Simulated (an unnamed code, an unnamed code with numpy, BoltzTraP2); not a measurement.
# MgHgSe2 (invented, CuAu-ordered zincblende type): hole mobility, acoustic against temperature, fitted and tested on a withheld row

System: MgHgSe2 (invented, CuAu-ordered zincblende type), 1 Mg, 1 Hg and 2 Se in the cell, space group P-4m2. Cell as run: a = 4.357, b = 4.357, c = 6.049 Å, angles 90.0, 90.0, 90.0°, 4 atoms. From the study “What limits the mobility in MgHgSe2 (invented, CuAu-ordered zincblende type)”.

Method: DFT PBE, scalar-relativistic, plane waves, PAW (unnamed code). Settings shared by all rows: cutoff 420 eV. The relaxation-time mobilities include in-scattering, computed again from the inputs after a first pass without it. The continuum model cannot tell whether a carrier traps itself on a few atoms, as holes do in many halides and oxides. Two models stand side by side: the polaron model dresses the carrier and counts polar modes alone, while the relaxation-time model keeps the bare mass and adds acoustic and impurity scattering, so their mobilities need not agree. Hellwarth's formula also reads low where kT is well under the phonon energy, by about 3kT/2ħω. These are closed-form models on parabolic, isotropic bands, good for trends.

Models at n = N_ionised = 1e16 cm^-3; no intervalley or optical deformation scattering.

Computed values, one withheld:

```tsv
temperature (K)	hole mobility, acoustic (cm²/Vs)
100	2810
150	1530
200	994
300	541
400	?
500	251
700	152
```

Q: Choose a law, fit it, and give the withheld hole mobility, acoustic (temperature = 400 K).

**Law.** Phonon-limited mobilities often follow a power of the temperature over a limited range, a straight line of ln μ against ln T. Only rows from 200 K up are used. In symbols, ln μ = c0 + c1 ln T, with hole mobility, acoustic in cm²/Vs.

**Fit.** Least squares on 4 rows: the means are 5.94195 for ln T and 5.93613 for ln μ; the sums about the means are Sxx = 0.916402 and Sxy = -1.37422. So c1 = Sxy/Sxx = -1.4996 and c0 = 5.93613 − c1 × 5.94195 = 14.847.

```tsv
temperature (K)	ln T	ln μ	computed	fit	computed − fit
200	5.2983	6.9017	994	993.9	0.1
300	5.7038	6.2934	541	541.1	-0.1
500	6.2146	5.5255	251	251.5	-0.5
700	6.5511	5.0239	152	151.9	0.1
```

The exponent is c1 = -1.5, so μ goes as T^-1.5 over this range. This recovers the T^(−3/2) law that the deformation-potential formula has built in.

**Prediction.** At temperature = 400 K, ln T = 5.9915, the fit gives ln μ = 5.8621, so the law predicts 351.5 cm²/Vs. The computed value is 351 cm²/Vs, within one unit of its last digit of the prediction. The row lies between fitted rows, so this is an interpolation.

Wall times in the study that this comes from, which may hold more runs than are used here (PBE, MgHgSe2, 4 atoms), all on 2 threads of Arm Neoverse V2, shared host:

| program | run | k-mesh | cutoff | dense mesh | runs | wall time |
| --- | --- | --- | --- | --- | --- | --- |
| unnamed code | SCF | 4×4×4 | 420 eV | – | 1 | 2.2 s |
| unnamed code | cell relaxation | 6×6×4 | 420 eV | – | 1 | 20 s |
| unnamed code | cell relaxation | 8×8×6 | 420 eV | – | 2 | 42 to 53 s each |
| unnamed code | SCF, dense-mesh levels and bands, from a saved state | 8×8×6 | 420 eV | 14×14×10 | 1 | 44 s |
| unnamed code | SCF and states at listed k-points, from a saved state | 8×8×6 | 420 eV | – | 1 | 41 s |
| BoltzTraP2 | BoltzTraP2 interpolation and integration | – | – | 14×14×10 | 1 | 3.3 s |
| unnamed code | relaxation of atoms and states at listed k-points | 6×6×6 | 420 eV | – | 6 | 19 to 48 s each |
| unnamed code | relaxation of atoms | 6×6×6 | 420 eV | – | 2 | 37 to 65 s each |
| unnamed code | SCF | 6×6×6 | 420 eV | – | 1 | 19 s |
| unnamed code | DFPT phonons | 8×8×6 | 420 eV | – | 1 | 6.7 min |

[Launcher and loader lines and one remark on files are left out of these logs.]

[Logs are printed without paths, hosts, clocks, repeated set-up lines and the standing remarks that a program may print on its own settings, such as how far it seeks lower states.]

[Hosts, paths, dates, database ids (printed as entryN), source tags and the programs' standing remarks are cut or masked in the printed files.]
